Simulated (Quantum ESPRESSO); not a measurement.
# Work-function anisotropy of Ta, part 4 of 6

Aim: the work function of the low-index faces of Ta, their order, and how far the functional matters.

Quantum ESPRESSO 7.5; plane-wave DFT, PBE, PseudoDojo norm-conserving pseudopotentials.

So far. Step 6 (Electrostatic potential of (110)): On (110) the work function under LDA lies +0.23 eV from PBE's. Step 7 (Relaxation with pw.x of (100), PBE): The relaxation lowers the energy by 66 meV an atom. On the free atoms the largest force ends at 0.001 eV/Å.

### Step 8. Self-consistent run of (100), PBE

Level of this step: plane-wave DFT, PBE, PseudoDojo norm-conserving pseudopotentials (Quantum ESPRESSO 7.5).

The input, 100.pbe.in:

```
&control
  prefix = '100.pbe'
  outdir = './out'
  pseudo_dir = './pseudo'
  calculation = 'scf'
  tprnfor = .true.
/
&system
  ibrav = 0
  nat = 5
  ntyp = 1
  ecutwfc = 50
  ecutrho = 200
  occupations = 'smearing'
  smearing = 'mv'
  degauss = 0.02
/
&electrons
  conv_thr = 1e-07
  mixing_beta = 0.4
  electron_maxstep = 120
  mixing_mode = 'local-TF'
/
ATOMIC_SPECIES
  Ta  180.9479  Ta.dojo-sr-pbe-0.4.1-standard.upf
CELL_PARAMETERS angstrom
  3.31000000000000 0.00000000000000 0.00000000000000
  0.00000000000000 3.31000000000000 0.00000000000000
  0.00000000000000 0.00000000000000 22.62000000000000
ATOMIC_POSITIONS crystal
  Ta  0.000000000000 0.000000000000 0.361446645500
  Ta  0.500000000000 0.500000000000 0.425148255700
  Ta  0.000000000000 0.000000000000 0.500000000000
  Ta  0.500000000000 0.500000000000 0.574851744300
  Ta  0.000000000000 0.000000000000 0.638553354500
K_POINTS automatic
  8 8 1 0 0 0
```

Launch:

```sh
OMP_NUM_THREADS=1 mpirun -n 4 pw.x -nk 4 -in 100.pbe.in > 100.pbe.out
```

The program printed:

```text
[banner, memory and clock lines left out]
Program PWSCF v.7.5 starts
[citation notice left out]

[...]
Message from routine setup:
[...]
bravais-lattice index     =            0
     lattice parameter (alat)  =       6.2550  a.u.
     unit-cell volume          =    1672.4194 (a.u.)^3
     number of atoms/cell      =            5
     number of atomic types    =            1
     number of electrons       =        65.00
     number of Kohn-Sham states=           40
     kinetic-energy cutoff     =      50.0000  Ry
     charge density cutoff     =     200.0000  Ry
     scf convergence threshold =      1.0E-07
     mixing beta               =       0.4000
     number of iterations used =            8  local-TF  mixing
     Exchange-correlation= PBE
                           (   1   4   3   4   0   0   0)

[...]
PseudoPot. # 1 for Ta read from file:
     ./pseudo/Ta.dojo-sr-pbe-0.4.1-standard.upf
     Pseudo is Norm-conserving + core correction, Zval = 13.0
     Generated using ONCVPSP code by D. R. Hamann
     Using radial grid of 1450 points,  8 beta functions with:
                l(1) =   0
                l(2) =   0
                l(3) =   1
                l(4) =   1
                l(5) =   2
                l(6) =   2
                l(7) =   3
                l(8) =   3

     atomic species   valence    mass     pseudopotential
     Ta               13.00   180.94790     Ta( 1.00)

     16 Sym. Ops., with inversion, found

[...]
number of k points=    15  Marzari-Vanderbilt smearing, width (Ry)=  0.0200
[...]
Dense  grid:    79701 G-vectors     FFT dimensions: (  30,  30, 200)

     Initial potential from superposition of free atoms

     starting charge      64.9954, renormalised to      65.0000

     negative rho (up, down):  3.093E-05 0.000E+00
     Starting wfcs are   50 randomized atomic wfcs

     per-process dynamical memory:    91.4 Mb

     Self-consistent Calculation

     iteration #  1     ecut=    50.00 Ry     beta= 0.40
     Davidson diagonalization with overlap
     ethr =  1.00E-02,  avg # of iterations =  2.9

     total energy              =    -650.89680766 Ry
     estimated scf accuracy    <       3.42548129 Ry

     iteration #  2     ecut=    50.00 Ry     beta= 0.40
[...]
total energy              =    -650.59893256 Ry
     estimated scf accuracy    <       1.77416663 Ry

     iteration #  3     ecut=    50.00 Ry     beta= 0.40
[...]
total energy              =    -650.66098941 Ry
     estimated scf accuracy    <       0.64112854 Ry

     iteration #  4     ecut=    50.00 Ry     beta= 0.40
[...]
total energy              =    -650.88327892 Ry
     estimated scf accuracy    <       2.08869226 Ry

     iteration #  5     ecut=    50.00 Ry     beta= 0.40
[...]
total energy              =    -650.78927033 Ry
     estimated scf accuracy    <       1.59128150 Ry

     iteration #  6     ecut=    50.00 Ry     beta= 0.40
[...]
total energy              =    -650.74821764 Ry
     estimated scf accuracy    <       0.56220997 Ry

[...]
iteration # 22     ecut=    50.00 Ry     beta= 0.40
[...]
negative rho (up, down):  2.918E-07 0.000E+00

[...]
total energy              =    -650.78118928 Ry
     estimated scf accuracy    <       0.00000177 Ry

     iteration # 23     ecut=    50.00 Ry     beta= 0.40
[...]
negative rho (up, down):  8.672E-06 0.000E+00

[...]
total energy              =    -650.78118946 Ry
     estimated scf accuracy    <       0.00000024 Ry

     iteration # 24     ecut=    50.00 Ry     beta= 0.40
[...]
total energy              =    -650.78118997 Ry
     estimated scf accuracy    <       0.00000050 Ry

     iteration # 25     ecut=    50.00 Ry     beta= 0.40
[...]
End of self-consistent calculation

          k = 0.0000 0.0000 0.0000 (  9853 PWs)   bands (ev):

   -63.3952 -63.3949 -62.8097 -62.4745 -62.4654 -30.0120 -30.0094 -29.8550
   -29.8550 -29.8407 -29.8407 -29.4833 -29.3060 -29.3060 -29.0576 -28.8185
   -28.8185 -28.8019 -28.7003 -28.7003  -2.9754  -1.5008   0.5171   0.6897
     1.0461   1.3641   1.7076   3.3869   4.4589   4.6253   5.0297   5.1184
     5.1184   5.2978   5.2978   5.5240   5.6727   5.6727   6.0600   7.4332

          k = 0.0000 0.1250 0.0000 (  9900 PWs)   bands (ev):

   -63.3931 -63.3929 -62.8070 -62.4745 -62.4670 -30.0322 -30.0255 -29.8861
   -29.8837 -29.8359 -29.8242 -29.4514 -29.3838 -29.2956 -28.9808 -28.8969
   -28.8311 -28.7381 -28.7361 -28.7248  -2.6484  -1.2397   0.6214   0.9024
     1.2458   1.4128   1.9249   3.3546   4.2079   4.3682   4.5503   4.6201
     4.9566   5.0326   5.3735   5.5383   5.7494   6.3813   6.5605   6.7966

[...]
the Fermi energy is     4.5507 ev

!    total energy              =    -650.78119008 Ry
     estimated scf accuracy    <       0.00000003 Ry
     smearing contrib. (-TS)   =       0.00132781 Ry
     internal energy E=F+TS    =    -650.78251789 Ry

     The total energy is F=E-TS. E is the sum of the following terms:
     one-electron contribution =   -4164.38620887 Ry
     hartree contribution      =    2079.60011811 Ry
     xc contribution           =    -147.76891354 Ry
     ewald contribution        =    1581.77248640 Ry

     convergence has been achieved in  25 iterations

     Forces acting on atoms (cartesian axes, Ry/au):

     atom    1 type  1   force =     0.00000000    0.00000000   -0.00011668
     atom    2 type  1   force =     0.00000000    0.00000000   -0.00028071
     atom    3 type  1   force =     0.00000000    0.00000000    0.00000000
     atom    4 type  1   force =     0.00000000    0.00000000    0.00028071
     atom    5 type  1   force =     0.00000000    0.00000000    0.00011668

     Total force =     0.000430     Total SCF correction =     0.000123
     SCF correction compared to forces is large: reduce conv_thr to get better values

[...]
```

Run time: 73 s. Hardware: 4 MPI ranks of Intel Xeon 6975P-C (Granite Rapids), shared host; peak memory 0.63 GiB; 4.9 min of CPU time.

Numbers from this step:

- free energy: -8854.3292 eV
- Fermi energy: 4.551 eV

### Step 9. Potential by pp.x of (100)

The input, 100.pbe.pot.in:

```
&inputpp
  prefix = '100.pbe'
  outdir = './out'
  filplot = '100.pbe.pot.dat'
  plot_num = 11
/
```

Launch:

```sh
OMP_NUM_THREADS=1 mpirun -n 4 pp.x -in 100.pbe.pot.in > 100.pbe.pot.out
```

The program printed:

```text
[banner, memory and clock lines left out]
Program POST-PROC v.7.5 starts

          URL

     ./out/100.pbe.save/

     IMPORTANT: XC functional enforced from input :
     Exchange-correlation= PBE
                           (   1   4   3   4   0   0   0)
     Any further DFT definition will be discarded
     Please, verify this is what you really want

     Calling punch_plot, plot_num =  11
     Writing data to file  100.pbe.pot.dat
     Message from routine chdens:
     namelist plot not found or invalid, exiting
```

It took 1.1 s on 4 MPI ranks; peak memory 0.11 GiB; 3.9 s of CPU time.

Numbers from this step:

```
work function of the upper face                                       : 3.744 eV
slope of the potential above                                          : 0.001055 eV/Å
upper vacuum line continued to the top atoms, over the Fermi level    : 3.738 eV
work function of the lower face                                       : 3.744 eV
slope of the potential below                                          : -7.99e-4 eV/Å
lower vacuum line continued to the bottom atoms, over the Fermi level : 3.740 eV
```

The potential energy, planar mean oscillates, so the rows of the table below give means over windows of 1.47 Å about each position, cut where the curve ends. Its maxima inside the range that stand out by 2 % of the span (Å: eV): 8.9: -10.9, 10.4: -6.73, 12.2: -6.73, 13.7: -10.9. Its minima: 8.1: -21.0, 9.6: -20.7, 11.3: -20.7, 13.0: -20.7, 14.5: -21.0.

Electrostatic potential energy of an electron; zero at the Fermi level. Potential energy, planar mean against z; means over each step:

```
z (Å)  potential energy, planar mean (eV)
 0.73                                3.74
 2.21                                3.74
 3.68                                3.74
 5.15                                3.65
 6.62                                1.71
 8.09                               -14.4
 9.55                               -15.1
11.03                               -13.9
12.50                               -13.0
13.97                               -16.0
15.44                               -3.18
16.91                                3.44
18.38                                3.73
19.85                                3.74
21.32                                3.74
```

### Step 10. Self-consistent run of (100), LDA

Level of this step: plane-wave DFT, LDA, PseudoDojo norm-conserving pseudopotentials (Quantum ESPRESSO 7.5).

100.lda.in, as its differences from the input of step 8:

```diff
@@ -1,3 +1,3 @@
 &control
-  prefix = '100.pbe'
+  prefix = '100.lda'
   outdir = './out'
@@ -24,3 +24,3 @@
 ATOMIC_SPECIES
-  Ta  180.9479  Ta.dojo-sr-pbe-0.4.1-standard.upf
+  Ta  180.9479  Ta.dojo-sr-lda-0.4.1-standard.upf
 CELL_PARAMETERS angstrom
```

Launch:

```sh
OMP_NUM_THREADS=1 mpirun -n 4 pw.x -nk 4 -in 100.lda.in > 100.lda.out
```

The program printed:

```text
[banner, memory and clock lines left out]
Program PWSCF v.7.5 starts
[...]
Message from routine setup:
[...]
number of electrons       =        65.00
     number of Kohn-Sham states=           40
     kinetic-energy cutoff     =      50.0000  Ry
     charge density cutoff     =     200.0000  Ry
[...]
number of k points=    15  Marzari-Vanderbilt smearing, width (Ry)=  0.0200
[...]
Dense  grid:    79701 G-vectors     FFT dimensions: (  30,  30, 200)
[...]
negative rho (up, down):  3.724E-05 0.000E+00
     Starting wfcs are   50 randomized atomic wfcs
[...]
estimated scf accuracy    <       3.34459212 Ry
[...]
estimated scf accuracy    <       1.70939418 Ry
[...]
estimated scf accuracy    <       0.67592218 Ry
[...]
estimated scf accuracy    <       2.13479065 Ry
[...]
estimated scf accuracy    <       1.63602408 Ry
[...]
estimated scf accuracy    <       0.60743086 Ry
[...]
estimated scf accuracy    <       0.05184794 Ry
[...]
estimated scf accuracy    <       0.00940363 Ry
[...]
negative rho (up, down):  4.156E-03 0.000E+00
[...]
estimated scf accuracy    <       0.06972728 Ry
[...]
negative rho (up, down):  3.915E-03 0.000E+00
[...]
estimated scf accuracy    <       0.10501010 Ry
[...]
negative rho (up, down):  7.135E-03 0.000E+00
[...]
estimated scf accuracy    <       0.07044722 Ry
[...]
negative rho (up, down):  3.667E-03 0.000E+00
[...]
estimated scf accuracy    <       0.01126314 Ry
[...]
negative rho (up, down):  2.255E-03 0.000E+00
[...]
estimated scf accuracy    <       0.02914123 Ry
[...]
negative rho (up, down):  2.896E-03 0.000E+00
[...]
estimated scf accuracy    <       0.00298055 Ry
[...]
negative rho (up, down):  4.833E-06 0.000E+00
[...]
estimated scf accuracy    <       0.00006475 Ry
[...]
estimated scf accuracy    <       0.00131689 Ry
[...]
negative rho (up, down):  3.234E-05 0.000E+00
[...]
estimated scf accuracy    <       0.00002938 Ry
[...]
negative rho (up, down):  1.494E-05 0.000E+00
[...]
estimated scf accuracy    <       0.00000172 Ry
[...]
negative rho (up, down):  9.229E-06 0.000E+00
[...]
estimated scf accuracy    <       0.00000081 Ry
[...]
the Fermi energy is     4.2493 ev
!    total energy              =    -651.33852058 Ry
     estimated scf accuracy    <       0.00000010 Ry
     smearing contrib. (-TS)   =       0.00208670 Ry
     internal energy E=F+TS    =    -651.34060728 Ry
[...]
one-electron contribution =   -4166.67393880 Ry
     hartree contribution      =    2080.14356939 Ry
     xc contribution           =    -146.58272428 Ry
     ewald contribution        =    1581.77248640 Ry
     convergence has been achieved in  20 iterations
[...]
Total force =     0.054574     Total SCF correction =     0.001831
[...]
```

Run time: 58 s. Hardware: 4 MPI ranks; peak memory 0.63 GiB; 3.9 min of CPU time.

Numbers from this step:

| Property | Result |
| --- | --- |
| free energy | -8861.9120 eV |
| Fermi energy | 4.249 eV |

### Step 11. Electrostatic potential of (100)

The input, 100.lda.pot.in:

```
&inputpp
  prefix = '100.lda'
  outdir = './out'
  filplot = '100.lda.pot.dat'
  plot_num = 11
/
```

Launch:

```sh
OMP_NUM_THREADS=1 mpirun -n 4 pp.x -in 100.lda.pot.in > 100.lda.pot.out
```

Wall time 1.1 s (4 MPI ranks); peak memory 0.11 GiB; 3.7 s of CPU time.

This step gave:

| Quantity | Value |
| --- | --- |
| work function of the upper face | 4.002 eV |
| slope of the potential above | 8.44e-4 eV/Å |
| upper vacuum line continued to the top atoms, over the Fermi level | 3.998 eV |
| work function of the lower face | 4.002 eV |
| slope of the potential below | -6.36e-4 eV/Å |
| lower vacuum line continued to the bottom atoms, over the Fermi level | 3.999 eV |

On (100) the work function under LDA lies +0.26 eV from PBE's.

(Continued in part 5 of 6.)

[Logs are printed without paths, hosts, clocks, repeated set-up lines and the standing remarks that a program may print on its own settings, such as how far it seeks lower states.]

[Hosts, paths, dates, database ids (printed as entryN), source tags and the programs' standing remarks are cut or masked in the printed files.]

[Maps of the electrostatic potential energy from the unnamed code leave out the sawtooth potential of an applied field or a dipole correction, so their vacuum need not be flat; planar profiles and work functions include it.]
